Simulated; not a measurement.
# 2H-MoSSe bilayer (2H stacking) in a perpendicular field, part 2 of 4

Aim: how the 2H-MoSSe bilayer (2H stacking) screens a field along its normal, and what the field does to its bands. A positive field points along +c.

Plane-wave DFT, PBE-D3(BJ), built-in PAW (the session's first sound run).

So far. Step 2 (Relaxing the slab): The lattice constant a goes from 3.250 to 3.215 Å.

### Step 3. Single point, field 0

A sawtooth potential applies the field, turning back in the middle of the vacuum. With the dipole correction the typed value is the field outside the slab. The induced dipole is small, so the SCF threshold is tight.

The cell differs from the one that the last finished run ended in (c 43.472 → 27.457 Å).

input.yaml reads:

```yaml
crystal:
  lattice:
    - [3.214508644, 0.0, 0.0]
    - [-1.607254322, 2.7838461464, 0.0]
    - [0.0, 0.0, 27.4574221067]
  atoms:
    - { symbol: Se, position: [0.3333333333, 0.6666666667, 0.3277802251] }
    - { symbol: Mo, position: [0.0, 0.0, 0.3900399694] }
    - { symbol: S, position: [0.3333333333, 0.6666666667, 0.4458625747] }
    - { symbol: Se, position: [0.0, 0.0, 0.5541124515] }
    - { symbol: Mo, position: [0.3333333333, 0.6666666667, 0.6163526806] }
    - { symbol: S, position: [0.0, 0.0, 0.6722197749] }
kpoints:
  mp_grid: { grid: [18, 18, 1] }
  band_path:
    path: [[0, 0, 0], [0.5, 0, 0], [0.33333333, 0.33333333, 0], [0, 0, 0]]
    npoints: 16
hamiltonian:
  xc: pbe
  dispersion: d3bj
scf:
  occupations: { method: fermi_dirac, width: 0.05 }
  convergence: { dr2_threshold: 1.0e-10 }
efield:
  axis: 3
  dipole_correction: true
  ramp_position: 0.97
  ramp_width: 0.06
  amplitude: 0
output:
  dos: { projected: true, e_range: [-6, 5] }
  bader: true
  write_potential: true
  write_density: true
  volumetric_format: npy
  elf: true
```

Run with:

```bash
$ dft run input.yaml --threads 4 --pin off --max-ram 6144MiB --backend cpu --events-out ev --progress --plain --runs-dir out
```

Numbers of over 12 decimals in the logs are rounded to 6 here.

Log:

```text
[...]
Crystal: 6 atoms, lattice volume = 245.708 Å³
Basis set: ecut = 420 eV, 4867 PW (Γ)
Bands: 44, of which v1, the nominal top of the filled ones, is band 36 counted from 1 (35 counted from 0)
Symmetry: 6 space group operations
[...]
k-points: 37 of 324 (time reversal used)
[...]
SCF iter   1: F=—  HF=-22661.272509 eV  |F-HF|=—  |Δ(HF+E_count)|=         —  Δρ=4.49e-3  dr2=2.12e-1  ethr=1.77e-3  p=-0.079 e·Å  D=-5.84e-2 V/Å  ΔV_dip=1.60 eV  dr2_dipole=2.23e-2  V_vac-E_F(+/−)=5.41/3.81 eV  ⟨swp⟩=10.3  Hψ=7474  notcnv=0
efield: sawtooth ramp at fractional position 0.9700 (set: `efield.ramp_position`, or a place that a band, a saddle search or an elastic batch's reference lends), width 0.0600; the density the first Hamiltonian is built on has a dipole p = -0.079 e·Å; the dipole correction subtracts the counter field D = -5.84e-2 V/Å, which shifts the + side's vacuum level by +1.60 eV against the − side's; the planar-averaged density in the ramp window peaks in size at 2.4e-5 e/Å³
[...]
SCF iter   2: F=—  HF=-22661.273124 eV  |F-HF|=—  |Δ(HF+E_count)|=   6.15e-4  Δρ=3.04e-3  dr2=1.07e-1  ethr=2.95e-4  p=-0.048 e·Å  D=-3.55e-2 V/Å  ΔV_dip=0.98 eV  dr2_dipole=2.45e-2  V_vac-E_F(+/−)=5.31/4.34 eV  ⟨swp⟩=3.2  Hψ=2686  notcnv=0  defer=46
[...]
SCF iter  13: F=-22661.267110 eV  HF=-22661.267110 eV  |F-HF|=4.00e-11  |Δ(HF+E_count)|=  1.20e-10  Δρ=7.55e-8  dr2=3.51e-11  ethr=1.00e-12  p=-0.069 e·Å  D=-5.12e-2 V/Å  ΔV_dip=1.40 eV  dr2_dipole=1.72e-13  V_vac-E_F(+/−)=5.45/4.05 eV  ⟨swp⟩=9.2  Hψ=4624  notcnv=0
SCF 1 converged in 13 iterations: F = -22661.267110 eV  dr2 = 3.51e-11
[...]
NSCF: frozen V_eff on 49 k-points
efield: sawtooth ramp at fractional position 0.9700 (kept from the solve that this one continues, or follows in the run), width 0.0600; the density the first Hamiltonian is built on has a dipole p = -0.069 e·Å; the dipole correction subtracts the counter field D = -5.12e-2 V/Å, which shifts the + side's vacuum level by +1.40 eV against the − side's; the planar-averaged density in the ramp window peaks in size at 9.4e-6 e/Å³
WARN: The output density's exchange-correlation potential varies sharply where the density is thin. Do not read a vacuum level from v_tot or v_xc, or from such a field of the output density. On a cell that repeats whose density bears no net charge and no dipole along the vacuum's axis use v_es (v_loc + v_h of the components); under efield.dipole_correction with no amplitude use v_es + v_field, which holds any externa [...]
SCF converged after 13 iterations
Free energy (F): -22661.267110 eV
[...]
Internal energy: -22661.267100 eV  (E = F + TS)
E sigma→0 (E₀):  -22661.267105 eV
Entropy (-TS):   -0.000009 eV (-0.002 meV/atom)
Fermi energy:    3.049436 eV
Dipole field:    D = -0.051165 V/Å  (p = -0.069475 e·Å, saw-weighted, corrected)
Work function:   Φ+ = 5.4505 eV   Φ− = 4.0456 eV
Levels:          The Fermi level and band energies are counted from a zero that moves with the ramp; work functions are not
[...]
--- Band table (eV; the first three rows and the last of 37) ---
  k-point 0: bands = [... 32 lower, 1.3561, 1.3561, 2.0352, 2.6587, 4.7177, 4.7177, 5.0759, 5.0759, ... 4 higher]
  k-point 1: bands = [... 32 lower, 1.2905, 1.3454, 2.0603, 2.6047, 4.6509, 4.7666, 4.8830, 5.0367, ... 4 higher]
  k-point 2: bands = [... 32 lower, 1.1293, 1.3181, 2.0386, 2.4413, 4.3996, 4.6010, 4.7442, 5.0796, ... 4 higher]
  k-point 36: bands = [... 32 lower, -0.1286, 0.3631, 1.8445, 2.4867, 3.5341, 4.1781, 4.5279, 5.2266, ... 4 higher]
--- Bader charges: 6 sites ---
  site symbol  charge [e]  shift [e]
     0     Se     -0.4726     0.0005
     1     Mo      1.0998     0.0015
     2      S     -0.6394     0.0010
     3     Se     -0.4586     0.0005
     4     Mo      1.1001     0.0015
     5      S     -0.6294     0.0010
  estimated error of the sums over rays = 5.2e-4 e
```

Elapsed: 32 s, on 4 threads of Arm Neoverse V1, shared host; peak memory 0.83 GiB; 2.1 min of CPU time.

In the SCF lines HF is the Harris–Foulkes energy and dr2 the Hartree energy of the density residual, in eV; the loop may stop once dr2 is under the threshold and the program's other checks hold. Hψ counts applications of the Hamiltonian.

This step gave:

```
dipole along the normal            : -0.06948 e·Å
gap along the path                 : 0.8704 eV
smallest direct gap along the path : 1.047 eV
step between the vacuum levels     : 1.405 eV
ionisation energy, upper face      : 5.841 eV
electron affinity, upper face      : 4.971 eV
ionisation energy, lower face      : 4.436 eV
gap, the smaller of path and mesh  : 0.8704 eV
```

Running mean over a fixed 2.7 Å (it still follows the layers) of the planar mean; the ramp of the sawtooth is left out. Electron's electrostatic potential energy less the Fermi level against z:

```
z (Å)  electron's electrostatic potential energy less the Fermi level (eV)
    4                                                                 4.05
    5                                                                 4.04
    6                                                                 3.99
    7                                                                 3.00
    8                                                               -0.605
    9                                                                -5.12
   10                                                                -10.7
   11                                                                -11.5
   12                                                                -8.13
   13                                                                -2.09
   14                                                               -0.667
   15                                                                -3.24
   16                                                                -9.58
   17                                                                -10.7
   18                                                                -9.07
   19                                                                -1.85
   20                                                                 2.94
   21                                                                 5.31
   22                                                                 5.44
   23                                                                 5.45
   24                                                                 5.45
```

The density of states has structure finer than the step of the table below, so its rows give means over 0.25 eV, whole bins alone (the curve runs from -6 to 2.3 eV). Peaks (eV: height): -4.180: 11.1, -3.520: 12.5, -2.500: 14.3, -1.700: 13.9, 1.360: 11.1, 1.940: 14.8, 1.990: 12.1.

Table of density of states by energy, zero at the Fermi level of the run, which the smearing sets inside the gap; means over each step:

energy (eV), density of states (states/eV a cell) and a bar:
```
    -5.75        3.5 #############
    -5.50        6.0 ######################
    -5.25        3.0 ###########
    -5.00        5.8 #####################
    -4.75        2.7 ##########
    -4.50        6.3 #######################
    -4.25        6.4 #######################
    -4.00        4.6 #################
    -3.75        4.8 #################
    -3.50        6.4 #######################
    -3.25        3.7 ##############
    -3.00        5.2 ###################
    -2.75        5.3 ###################
    -2.50        5.8 #####################
    -2.25        6.0 ######################
    -2.00        4.5 ################
    -1.75        6.9 #########################
    -1.50        3.1 ###########
    -1.25        3.6 #############
    -1.00        3.3 ############
    -0.75        1.7 ######
    -0.50        0.5 ##
    -0.25        0.0 
     0.00        0.0 
     0.25        0.0 
     0.50        1.3 #####
     0.75        4.0 ###############
     1.00        2.9 ###########
     1.25        7.4 ###########################
     1.50        6.3 #######################
     1.75        6.4 #######################
     2.00        8.2 ##############################
```

Projected DOS per atom over height of the atomic layer and energy from the Fermi level. Layers: Se Mo S Se Mo S from below.

Ten even steps from '0' (0.00 states/eV) to '9' (2.66 states/eV), each cell a mean:
```
131283
152292
292171
291010
271000
000000
000000
000010
000152
010252
162321
131433
432423
443132
323132
232355
132222
344345
323111
434111
111344
111321
```
Columns: height of the atomic layer (Å) from 9 to 18.5 (not evenly spaced); rows upwards: energy from the Fermi level (eV) from -5.96 to 2.32.

Electronic bands along the path, in eV, zero at the Fermi level of the run, which the smearing sets inside the gap:

| point | band 33 | band 34 | band 35 | band 36 | band 37 | band 38 | band 39 | band 40 |
| --- | --- | --- | --- | --- | --- | --- | --- | --- |
| Γ | -1.69 | -1.69 | -1.01 | -0.39 | 1.67 | 1.67 | 2.03 | 2.03 |
| halfway | -2.07 | -1.93 | -1.77 | -1.24 | 0.73 | 1.18 | 1.38 | 1.84 |
| M | -1.89 | -1.86 | -1.24 | -1.20 | 1.00 | 1.38 | 1.64 | 2.06 |
| halfway | -2.81 | -2.47 | -1.44 | -0.79 | 0.87 | 1.49 | 1.70 | 1.99 |
| K | -3.18 | -2.69 | -1.20 | -0.56 | 0.48 | 1.13 | 1.48 | 2.18 |
| halfway | -2.31 | -1.80 | -1.73 | -1.15 | 0.48 | 1.08 | 1.18 | 1.67 |
| Γ | -1.69 | -1.69 | -1.01 | -0.39 | 1.67 | 1.67 | 2.03 | 2.03 |

Electrostatic potential energy in the ca plane at fractional y = 0.667, with atoms of Se and S and Mo within 0.2 Å of it. With pseudopotentials it is smooth inside the atoms' cores, unlike the true potential.

Ten even steps from '0' (-43 eV) to '9' (8 eV), each cell a mean:
```
99999999999999999886568899999998668888888778
99999999999999999876568899999998668888888778
99999999999999877887778888999998888876688889
99999999999997555588887533699999998620147999
99999999999986676578985122389999997300016999
99999999999986677568985122389999997300016899
99999999999997555578887422689999998510037999
99999999999998766787778877899998888865678889
```
Columns run along c (16.0 Å, from fractional 0.13 to 0.71 of the cell; values clipped at the 3rd and 97th percentile), rows up along a (3.2 Å). Atoms in or near the plane, at fractional coordinates: Se at (0.33, 0.33), S at (0.45, 0.33), Mo at (0.62, 0.33).

ELF in the ca plane at fractional y = 0.667, with atoms of Se and S and Mo within 0.2 Å of it. It is the smooth field of the valence electrons, not physical close to the nuclei.

Ten even steps from '0' (0.00) to '9' (0.91), each cell a mean:
```
00000000000012234212321233100267777532257888
00000000000001233212321222100367777532357888
00000000001356777632223677630146776322235776
00000000014789877763137888982013443357633442
00000000136899733663247525995000122576763210
00000000136899733663247514995000122575673210
00000000024799877763237878983012343367742332
00000000001367777642224788741135665323325665
```
Columns run along c (16.0 Å, from fractional 0.13 to 0.71 of the cell), rows up along a (3.2 Å). Atoms in or near the plane, at fractional coordinates: Se at (0.33, 0.33), S at (0.45, 0.33), Mo at (0.62, 0.33).

Valence density in the ca plane at fractional y = 0.667, with atoms of Se and S and Mo within 0.2 Å of it. It is the smooth field of the valence electrons, not physical close to the nuclei.

Values in e/Å³, 5 rows by 16 columns, each cell a mean:
```
 0  0  0  0  0  0  0  1  0  0  0  0  0  0  0  0
 0  0  0  0  0  0  0  0  0  0  0  0  0  1  0  0
 0  0  0  0  0  7  2  0  1  1  0  0  0  4  2  0
 0  0  0  0  0 14  3  0  1  1  0  0  1  5  2  0
 0  0  0  0  0  1  1  0  1  1  0  0  0  1  1  0
```
Columns run along c (16.0 Å, from fractional 0.13 to 0.71 of the cell), rows up along a (3.2 Å). Atoms in or near the plane, at fractional coordinates: Se at (0.33, 0.33), S at (0.45, 0.33), Mo at (0.62, 0.33).

The gap is 0.87 eV, with the valence edge 5.84 eV and the conduction edge 4.97 eV under the upper vacuum level.

### Step 4. Atoms held, field 0.03 V/Å

input.yaml, as its differences from that of step 3:

```diff
@@ -28,6 +28,4 @@
   ramp_width: 0.06
-  amplitude: 0
+  amplitude: 0.03
 output:
-  dos: { projected: true, e_range: [-6, 5] }
-  bader: true
   write_potential: true
@@ -35,2 +33 @@
   volumetric_format: npy
-  elf: true
```

Log:

```text
[...]
Crystal: 6 atoms, lattice volume = 245.708 Å³
Basis set: ecut = 420 eV, 4867 PW (Γ)
Bands: 44, of which v1, the nominal top of the filled ones, is band 36 counted from 1 (35 counted from 0)
Symmetry: 6 space group operations
[...]
k-points: 37 of 324 (time reversal used)
[...]
k-point 0: bands = [... 32 lower, 1.3661, 1.3661, 2.0357, 2.6640, 4.7057, 4.7057, 5.0617, 5.0617, ... 4 higher]
  k-point 1: bands = [... 32 lower, 1.3005, 1.3522, 2.0615, 2.6104, 4.6386, 4.7550, 4.8687, 5.0223, ... 4 higher]
  k-point 2: bands = [... 32 lower, 1.1391, 1.3203, 2.0388, 2.4496, 4.3844, 4.5900, 4.7322, 5.0657, ... 4 higher]
  k-point 36: bands = [... 32 lower, -0.1314, 0.3733, 1.8315, 2.4965, 3.5210, 4.1882, 4.5178, 5.2132, ... 4 higher]
[key lines of the parts left out:]
SCF converged after 17 iterations
Free energy (F): -22661.265266 eV
Fermi energy:    3.046299 eV
Dipole field:    D = -0.039356 V/Å  (p = -0.053440 e·Å, saw-weighted, corrected)
```

Run time: 24 s. Hardware: 4 threads; peak memory 0.8 GiB; 93 s of CPU time.

The dipole is -0.0534 e·Å, 0.0160 e·Å from its value without field, and the gap 0.853 eV.

### Step 5. Single point, field -0.03 V/Å

input.yaml, as its differences from that of step 4:

```diff
@@ -28,3 +28,3 @@
   ramp_width: 0.06
-  amplitude: 0.03
+  amplitude: -0.03
 output:
```

Log:

```text
[...]
Crystal: 6 atoms, lattice volume = 245.708 Å³
Basis set: ecut = 420 eV, 4867 PW (Γ)
Bands: 44, of which v1, the nominal top of the filled ones, is band 36 counted from 1 (35 counted from 0)
Symmetry: 6 space group operations
[...]
k-points: 37 of 324 (time reversal used)
[...]
k-point 0: bands = [... 32 lower, 1.3460, 1.3460, 2.0344, 2.6537, 4.7296, 4.7296, 5.0900, 5.0900, ... 4 higher]
  k-point 1: bands = [... 32 lower, 1.2804, 1.3385, 2.0588, 2.5992, 4.6632, 4.7782, 4.8973, 5.0512, ... 4 higher]
  k-point 2: bands = [... 32 lower, 1.1194, 1.3157, 2.0383, 2.4332, 4.4149, 4.6120, 4.7562, 5.0935, ... 4 higher]
  k-point 36: bands = [... 32 lower, -0.1252, 0.3530, 1.8576, 2.4768, 3.5472, 4.1679, 4.5379, 5.2399, ... 4 higher]
[key lines of the parts left out:]
SCF converged after 15 iterations
Free energy (F): -22661.269434 eV
Fermi energy:    3.052617 eV
Dipole field:    D = -0.062971 V/Å  (p = -0.085506 e·Å, saw-weighted, corrected)
```

Elapsed: 22 s, on 4 threads; peak memory 0.8 GiB; 88 s of CPU time.

The dipole is -0.0855 e·Å, -0.0160 e·Å from its value without field, and the gap 0.887 eV.

### Step 6. Atoms held, field 0.15 V/Å

input.yaml, as its differences from that of step 5:

```diff
@@ -28,3 +28,3 @@
   ramp_width: 0.06
-  amplitude: -0.03
+  amplitude: 0.15
 output:
```

Log:

```text
[...]
Crystal: 6 atoms, lattice volume = 245.708 Å³
Basis set: ecut = 420 eV, 4867 PW (Γ)
Bands: 44, of which v1, the nominal top of the filled ones, is band 36 counted from 1 (35 counted from 0)
Symmetry: 6 space group operations
[...]
k-points: 37 of 324 (time reversal used)
[...]
k-point 0: bands = [... 32 lower, 1.4052, 1.4052, 2.0356, 2.6870, 4.6575, 4.6575, 5.0046, 5.0046, ... 4 higher]
  k-point 1: bands = [... 32 lower, 1.3393, 1.3784, 2.0645, 2.6356, 4.5889, 4.7080, 4.8110, 4.9640, ... 4 higher]
  k-point 2: bands = [... 32 lower, 1.1773, 1.3278, 2.0381, 2.4845, 4.3225, 4.5453, 4.6835, 5.0099, ... 4 higher]
  k-point 36: bands = [... 32 lower, -0.1379, 0.4133, 1.7787, 2.5347, 3.4684, 4.2274, 4.4757, 5.1593, ... 4 higher]
[key lines of the parts left out:]
SCF converged after 17 iterations
Free energy (F): -22661.262704 eV
Fermi energy:    3.034080 eV
Dipole field:    D = 0.007919 V/Å  (p = 0.010753 e·Å, saw-weighted, corrected)
```

Wall time 24 s (4 threads); peak memory 0.8 GiB; 94 s of CPU time.

The dipole is 0.0108 e·Å, 0.0802 e·Å from its value without field, and the gap 0.780 eV.

### Step 7. Single point, field 0.25 V/Å

input.yaml, as its differences from that of step 6:

```diff
@@ -28,3 +28,3 @@
   ramp_width: 0.06
-  amplitude: 0.15
+  amplitude: 0.25
 output:
```

Log:

```text
[...]
Crystal: 6 atoms, lattice volume = 245.708 Å³
Basis set: ecut = 420 eV, 4867 PW (Γ)
Bands: 44, of which v1, the nominal top of the filled ones, is band 36 counted from 1 (35 counted from 0)
Symmetry: 6 space group operations
[...]
k-points: 37 of 324 (time reversal used)
[...]
k-point 0: bands = [... 32 lower, 1.4364, 1.4364, 2.0329, 2.7082, 4.6169, 4.6169, 4.9568, 4.9568, ... 4 higher]
  k-point 1: bands = [... 32 lower, 1.3704, 1.3987, 2.0649, 2.6587, 4.5469, 4.6684, 4.7624, 4.9153, ... 4 higher]
  k-point 2: bands = [... 32 lower, 1.2078, 1.3321, 2.0365, 2.5151, 4.2702, 4.5076, 4.6424, 4.9632, ... 4 higher]
  k-point 36: bands = [... 32 lower, -0.1375, 0.4458, 1.7345, 2.5653, 3.4243, 4.2587, 4.4389, 5.1142, ... 4 higher]
[key lines of the parts left out:]
SCF converged after 16 iterations
Free energy (F): -22661.266458 eV
Fermi energy:    3.024179 eV
Dipole field:    D = 0.047380 V/Å  (p = 0.064335 e·Å, saw-weighted, corrected)
```

It took 23 s on 4 threads; peak memory 0.8 GiB.

The dipole is 0.0643 e·Å, 0.134 e·Å from its value without field, and the gap 0.715 eV.

### Step 8. Single point, field -0.25 V/Å

input.yaml, as its differences from that of step 7:

```diff
@@ -28,4 +28,6 @@
   ramp_width: 0.06
-  amplitude: 0.25
+  amplitude: -0.25
 output:
+  dos: { projected: true, e_range: [-6, 5] }
+  bader: true
   write_potential: true
@@ -33 +35,2 @@
   volumetric_format: npy
+  elf: true
```

Log:

```text
[...]
Crystal: 6 atoms, lattice volume = 245.708 Å³
Basis set: ecut = 420 eV, 4867 PW (Γ)
Bands: 44, of which v1, the nominal top of the filled ones, is band 36 counted from 1 (35 counted from 0)
Symmetry: 6 space group operations
[...]
k-points: 37 of 324 (time reversal used)
[...]
k-point 36: bands = [... 32 lower, -0.0874, 0.2772, 1.9516, 2.4022, 3.6418, 4.0907, 4.6035, 5.3297, ... 4 higher]
--- Bader charges: 6 sites ---
  site symbol  charge [e]  shift [e]
     0     Se     -0.4605     0.0005
     1     Mo      1.0995     0.0015
     2      S     -0.6452     0.0010
     3     Se     -0.4523     0.0005
     4     Mo      1.0994     0.0015
     5      S     -0.6409     0.0010
  estimated error of the sums over rays = 4.9e-4 e
[key lines of the parts left out:]
SCF converged after 16 iterations
Free energy (F): -22661.301171 eV
Fermi energy:    3.077060 eV
Dipole field:    D = -0.149486 V/Å  (p = -0.202983 e·Å, saw-weighted, corrected)
```

The job ended after 33 s (4 threads; peak memory 0.82 GiB; 2.2 min of CPU time).

The dipole is -0.203 e·Å, -0.134 e·Å from its value without field, and the gap 0.994 eV.

(Part 2 of 4 ends here.)

[Logs are printed without paths, hosts, clocks, repeated set-up lines and the standing remarks that a program may print on its own settings, such as how far it seeks lower states.]

[Hosts, paths, dates, database ids (printed as entryN), source tags and the programs' standing remarks are cut or masked in the printed files.]

[Maps of the electrostatic potential energy from the program leave out the sawtooth potential of an applied field or a dipole correction, so their vacuum need not be flat; planar profiles and work functions include it.]

[The density of states shown here was stored with 400 of the rows of the run's finer table, so its peaks can read low, often by over a quarter, or be missed, and its means over a window can be off by a tenth or more.]
